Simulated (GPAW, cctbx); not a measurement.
# How far are the atoms of KMgH3 from free atoms?

Question: by how much does bonding change the X-ray structure factors of KMgH3, how firmly does DFT give the change, and what does a routine refinement make of it?

The structure was built from the perovskite structure type, with a starting volume within about 10 % of a database entry's, and then relaxed; it need not be the stable form. All numbers below are calculated.

## 1. Relax the structure

The density hangs on the geometry, so cell and atoms are relaxed first, with the symmetry held. The cutoff is set higher than for the density because stress converges slowly with plane waves.

Settings: GPAW 26.7.0, PBE, 670 eV, 5×5×5 k-points, Fermi–Dirac width 0.1 eV, BFGS to 0.03 eV/Å.

```text
cell
1.0
     4.177929004    0.000000000    0.000000000
     0.000000000    4.177929004    0.000000000
     0.000000000    0.000000000    4.177929004
K Mg H
1 1 3
Direct
0.000000000 0.000000000 0.000000000
0.500000000 0.500000000 0.500000000
0.000000000 0.500000000 0.500000000
0.500000000 0.000000000 0.500000000
0.500000000 0.500000000 0.000000000
```

```console
$ OMP_NUM_THREADS=1 mpirun -n 4 gpaw python run.py > gpaw.log
```

```text
BFGS:    0      -14.217402        0.296551
BFGS:    1      -14.221101        0.290770
BFGS:    2      -14.300233        0.062795
BFGS:    3      -14.303304        0.006291
cell  4.0177 4.0177 4.0177  90.00 90.00 90.00
volume 64.852 A^3, largest force 0.000 eV/A, largest stress 0.08 GPa
```

After 3 steps the volume has changed by -11.1 % and the energy by -0.086 eV; the largest stress left is 0.08 GPa. It took 13 s on 4 cores of Intel(R) Xeon(R) Platinum 8375C CPU @ 2.90GHz (Ice Lake) (shared host), peak memory 0.73 GiB.

Relaxed structure: Pm-3m (no. 221), a = 4.0177 Å, b = 4.0177 Å, c = 4.0177 Å, α = 90.00°, β = 90.00°, γ = 90.00°.

```
atom  mult.    x    y    z
  K1      1    0    0    0
 Mg1      1  1/2  1/2  1/2
  H1      3    0  1/2  1/2
```

## 2. The all-electron density

X-rays see the whole electron density, so the PAW density is rebuilt with its core regions. Subtracting spherical free atoms from the same code cancels the cores and leaves the deformation density Δρ, the part due to bonding.

Settings: PBE, 550 eV, 6×6×6 k-points, Fermi–Dirac width 0.1 eV; primitive cell of 5 atoms.

```console
$ OMP_NUM_THREADS=1 mpirun -n 4 gpaw python run.py > gpaw.log
```

```text
|iter:   1|       0s |  -15.581705 | +0.18 |       |
|iter:   2|       0s |  -15.393331 | -1.75 | -0.99 |
|iter:   3|       0s |  -14.308054 | -1.09 | -1.02 |
...
|iter:   7|       1s |  -14.289845c| -5.96 | -3.71 |
|iter:   8|       1s |  -14.289845c| -7.17 | -4.56c|
|iter:   9|       2s |  -14.289845c| -7.89c| -5.01c|
```

```text
grid (48, 48, 48)  electrons 34.000  moved by bonding 0.888 e
deformation density beyond 0.5 A of the nuclei: max 0.150, min -0.062 e/A^3
atom        x       y       z   Voronoi charge  moment
K 1    0.0000  0.0000  0.0000      0.221       0.00
Mg2    0.5000  0.5000  0.5000      0.292       0.00
H 3    0.0000  0.5000  0.5000     -0.171       0.00
H 4    0.5000  0.0000  0.5000     -0.171       0.00
H 5    0.5000  0.5000  0.0000     -0.171       0.00
mean inner potential of superposed free atoms 11.446 V
total magnetic moment 0.000 muB
```

Deformation density in a plane through the shortest contact of the Mg atom at the origin, in 0.01 e/Å³ (clipped at ±99); x from -1.6 to 3.6 Å, y from 2.4 down to -2.4 Å:

```text
 -2  -1   1   7   .   .   9   2  -1  -2  -2  -2  -2   0   3  11
 -2  -1   2  10   .   .  13   3   0  -2  -2  -2  -1   0   5  17
 -2  -1   1   7  16   .   8   2  -1  -2  -2  -2  -2   0   3  10
 -1  -1  -1   1   4   4   1  -1  -2  -1  -1  -1  -1  -2  -1   2
  2  -1  -3  -4  -4  -3  -4  -4  -1   2   4   3   1  -2  -4  -4
 11   3  -3  -4  -1   .  -3  -4   2   9   .  15   7   0  -5  -2
 20   6  -2  -1   .   .   0  -3   4  16   .   .  13   2  -3  -1
 11   3  -3  -4  -1   .  -3  -4   2   9   .  15   7   0  -5  -2
  2  -1  -3  -4  -4  -3  -4  -4  -1   2   4   3   1  -2  -4  -4
 -1  -1  -1   1   4   4   1  -1  -2  -1  -1  -1  -1  -2  -1   2
 -2  -1   1   7  16   .   8   2  -1  -2  -2  -2  -2   0   3  10
 -2  -1   2  10   .   .  13   3   0  -2  -2  -2  -1   0   5  17
 -2  -1   1   7   .   .   9   2  -1  -2  -2  -2  -2   0   3  11
```

Atoms in or within 0.15 Å of the plane: Mg (0.0, 0.0), H (2.0, 0.0), H (0.0, 2.0), H (0.0, -2.0) Å. Dots mark points within about 0.45 Å of a nucleus; large values next to them are atomic features.

H gains most (-0.17 e) and Mg loses most (+0.29 e); H is the most electronegative element, but the order of the others doesn't follow electronegativity. Such charges fall far short of formal ones, since overlapping free atoms already put density on their neighbours. Along the shortest contact from the Mg atom at the map's origin, Mg–H at 2.01 Å, Δρ is 0.00 e/Å³ at the midpoint; the highest value on the line, +0.15, lies at the edge of the range, 0.5 Å from H, and is an atomic rather than a bond feature: little sits at the middle, as in a polar contact, whose build-up shifts to the more electronegative atom. At the midpoints of other shortest contacts it is -0.01 (K–H, 2.84 Å) and -0.02 (H–H, 2.84 Å) e/Å³. Point values carry grid noise of about 0.01 e/Å³. The run needed 9 iterations, 7.2 s.

## 3. Structure factors

The Fourier components of Δρ, added to those of the free atoms, give the static X-ray structure factors; the Mott–Bethe relation turns them into the Fourier components V of the potential that fast electrons feel.

```text
static structure factors of the conventional cell: F in electrons, V (Mott-Bethe) in volts
   h  k  l      d  |F| table  |F| free   |F| DFT   change   |V| free  |V| DFT  change %
   0  1  0  4.0177     5.250     5.329     5.174   -0.156     0.765    0.943     23.2
   0  1  1  2.8409    22.903    23.033    22.730   -0.303     3.974    4.147      4.4
   1  1  1  2.3196     6.310     5.943     6.636    0.693     1.543    1.279    -17.1
   0  2  0  2.0088    21.710    21.325    21.865    0.540     3.615    3.461     -4.3
   0  2  1  1.7968     3.421     3.574     3.433   -0.142     0.553    0.586      5.8
   1  2  1  1.6402    17.927    18.019    17.931   -0.087     2.278    2.295      0.7
   0  2  2  1.4205    17.397    17.128    17.324    0.196     2.406    2.378     -1.2
   1  2  2  1.3392     2.744     2.868     2.807   -0.061     0.397    0.405      1.9
   0  3  0  1.3392     2.744     2.868     2.730   -0.138     0.397    0.415      4.4
   0  3  1  1.2705    15.240    15.302    15.286   -0.016     1.677    1.679      0.1
   1  3  1  1.2114     3.348     3.200     3.284    0.085     0.705    0.697     -1.2
   2  2  2  1.1598    14.910    14.729    14.818    0.089     1.832    1.824     -0.5
   0  3  2  1.1143     2.665     2.751     2.684   -0.067     0.285    0.291      2.1
   1  3  2  1.0738    13.519    13.554    13.511   -0.043     1.340    1.344      0.3
```

The largest X-ray change is +0.69 e on 111, 11.7 % of |F|. For electrons V goes as (Z − F)/g², so a change of F counts against Z − F, which is small at low angle and wherever the atoms' terms cancel: |V| of 010 moves by +23.2 % (0.77 to 0.94 V) against -2.9 % in |F|. The tabulated Hartree–Fock atoms differ from the free DFT atoms by up to 0.39 e, so the choice of reference atom matters too.

## 4. Which functional?

The same geometry is run with other functionals, to see whether the bonding signal is larger than the spread between approximations. Free atoms are LDA for LDA and PBE otherwise; meta-GGAs and hybrids keep PBE cores. Any other changed setting is in the row's label.

| run | ΔF 111 (e) | ΔF 020 (e) | ΔF 011 (e) | q(H) (e) | moved (e) | time |
| --- | --- | --- | --- | --- | --- | --- |
| PBE | +0.693 | +0.540 | -0.303 | -0.171 | 0.888 | 7.2 s |
| LDA | +0.651 | +0.497 | -0.295 | -0.164 | 0.836 | 6.7 s |
| SCAN | +0.722 | +0.585 | -0.320 | -0.182 | 0.953 | 12 s |

At the base's settings ΔF(111) spans +0.651 to +0.722 e, a spread of 10 % of the PBE value; over the three listed reflections the spread is at most 16 %, so sign and size hold across the functionals. Times are from shared hosts.

## 5. Refining ordinary atoms against data with bonding

Routine crystallography fits spherical atoms. To see the bias, intensities are simulated from tabulated atoms plus the DFT change ΔF, so that bonding alone can misfit (4168 reflections of the full sphere, merged to the counts below, to 0.4 Å, 1.5 % proportional noise plus counting noise, assumed isotropic U as listed, Δρ smeared by the mean U) and refined with cctbx over different ranges.

| range | data | R1 | GooF | U K1 (true 0.0092) | U Mg1 (true 0.0105) | U H1 (true 0.0241) | largest shift (Å) | Δρ max, min (e/Å³) |
| --- | --- | --- | --- | --- | --- | --- | --- | --- |
| all data | 142 | 0.0065 | 2.66 | 0.0092 | 0.0105 | 0.0079 | 0.0000 | 0.17, -0.09 |
| low resolution, d > 0.84 | 23 | 0.0094 | 6.13 | 0.0094 | 0.0106 | 0.0022 | 0.0000 | 0.11, -0.05 |
| high order, d < 0.75 | 112 | 0.0035 | 1.01 | 0.0092 | 0.0105 | 0.0163 | 0.0000 | 0.05, -0.05 |
| occupancies free, d > 0.7 | 34 | 0.0036 | 2.03 | 0.0094 | 0.0106 | 0.0311 | 0.0000 | 0.02, -0.03 |

With all data GooF is 2.66, so the misfit of spherical atoms stands above the noise; the top residual peak lies 0.40 Å from H and 1.60 Å from Mg. U of H1 is off by -91 % at low resolution and by -32 % from high-order data, where mostly the cores scatter (GooF 1.01). Symmetry fixes every coordinate, so the shifts are zero by construction. With K1 held at 1 and the scale free, the other occupancies refine to Mg1 0.999(0.002) and H1 1.435(0.036), on sites that are all full: they absorb part of the misfit, and only ratios to the fixed site mean anything.

## 6. Answer

Bonding moves 0.89 e in the primitive cell of KMgH3 and changes the structure factors of the conventional cell in the table above by at most 0.69 e (111, 11.7 %). The shortest bond, Mg–H, has Δρ = 0.00 e/Å³ at its midpoint, low for a shared bond; with the charge transfer this is a polar contact. At the base's settings ΔF(111) spans +0.651 to +0.722 e, a spread of 10 % of the PBE value; over the three listed reflections the spread is at most 16 %, so sign and size hold across the functionals. With all data GooF is 2.66, so the misfit of spherical atoms stands above the noise. Limits: static density, frozen cores, no spin–orbit coupling.

[Outputs are excerpts: Python notices, other lines and further rows are left out; steps that failed or that the build refused (PBEsol, TPSS) are not shown.]

[Logs are printed without paths, hosts, clocks, repeated set-up lines and the standing remarks that a program may print on its own settings, such as how far it seeks lower states.]
